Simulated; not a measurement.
# AlP, zinc blende: band edges under a change of volume

How fast do the gaps move when the cell is scaled evenly?

Calculated with an electronic-structure code, PBEsol, PAW files of the set soft_1, cutoff 600 eV, Fermi–Dirac smearing 0.02 eV, k-mesh 9×9×9, no spin polarisation, no spin-orbit coupling.

Reference cell, relaxed at zero pressure with PBEsol (F-43m): a = 3.8680 Å, b = 3.8680 Å, c = 3.8680 Å, α = 60.00°, β = 60.00°, γ = 60.00°.

```
atom       x       y       z
   P  0.7500  0.7500  0.7500
  Al  0.0000  0.0000  0.0000
```

Levels are read on the k-mesh and along lines from Γ to X = (0.5, 0, 0.5), L = (0.5, 0.5, 0.5), K = (0.375, 0.375, 0.75) and W = (0.5, 0.25, 0.75) in the reciprocal basis of this cell (the letters only name these points), and count from the highest filled level.

```csv
ln(V/V0),gap (eV),direct gap at Γ (eV),lowest empty at X (eV),lowest empty at K (eV),lowest empty at L (eV)
−0.0619,1.325,3.675,1.325,2.261,2.939
−0.0408,1.370,3.495,1.370,2.283,2.860
−0.0202,1.412,3.320,1.412,2.303,2.784
0.0000,1.452,3.150,1.452,2.320,2.708
0.0198,1.490,2.985,1.490,2.336,2.635
0.0583,1.559,2.669,1.559,2.363,2.493
```

**Question.** Fit the direct gap at Γ and give it at ln(V/V0) = 0.0392, a row left out above.

A straight line through the 6 rows: the means are −0.007467 for ln(V/V0) and 3.2157 for the level, Σ(Δx)² = 0.009361 and ΣΔxΔy = −0.07837, so the slope is −0.07837/0.009361 = −8.3728 and the intercept 3.2157 − (−8.3728)(−0.007467) = 3.1532.

The slope is the volume deformation potential of this gap, −8.37 eV, as a mean over the range. The line gives 2.825 eV. The run itself gives 2.825 eV, so the estimate misses by 0.000 eV, a rounding's worth.

The gap lies below the direct one at Γ in every row. Semilocal functionals give gaps that are too small, and the error differs from valley to valley, so the order of close valleys can be wrong too.

Wall times in the study that this comes from, which may hold more runs than are used here (PBEsol, AlP, 2 atoms, k-mesh 9×9×9, cutoff 600 eV), all on 8 threads of Arm Neoverse V1, shared host:

| run | runs | wall time |
| --- | --- | --- |
| cell relaxation | 1 | 2.1 s |
| relaxation of atoms and bands | 7 | 1.3 to 2 s each |

[Logs are printed without paths, hosts, clocks, repeated set-up lines and the standing remarks that a program may print on its own settings, such as how far it seeks lower states.]
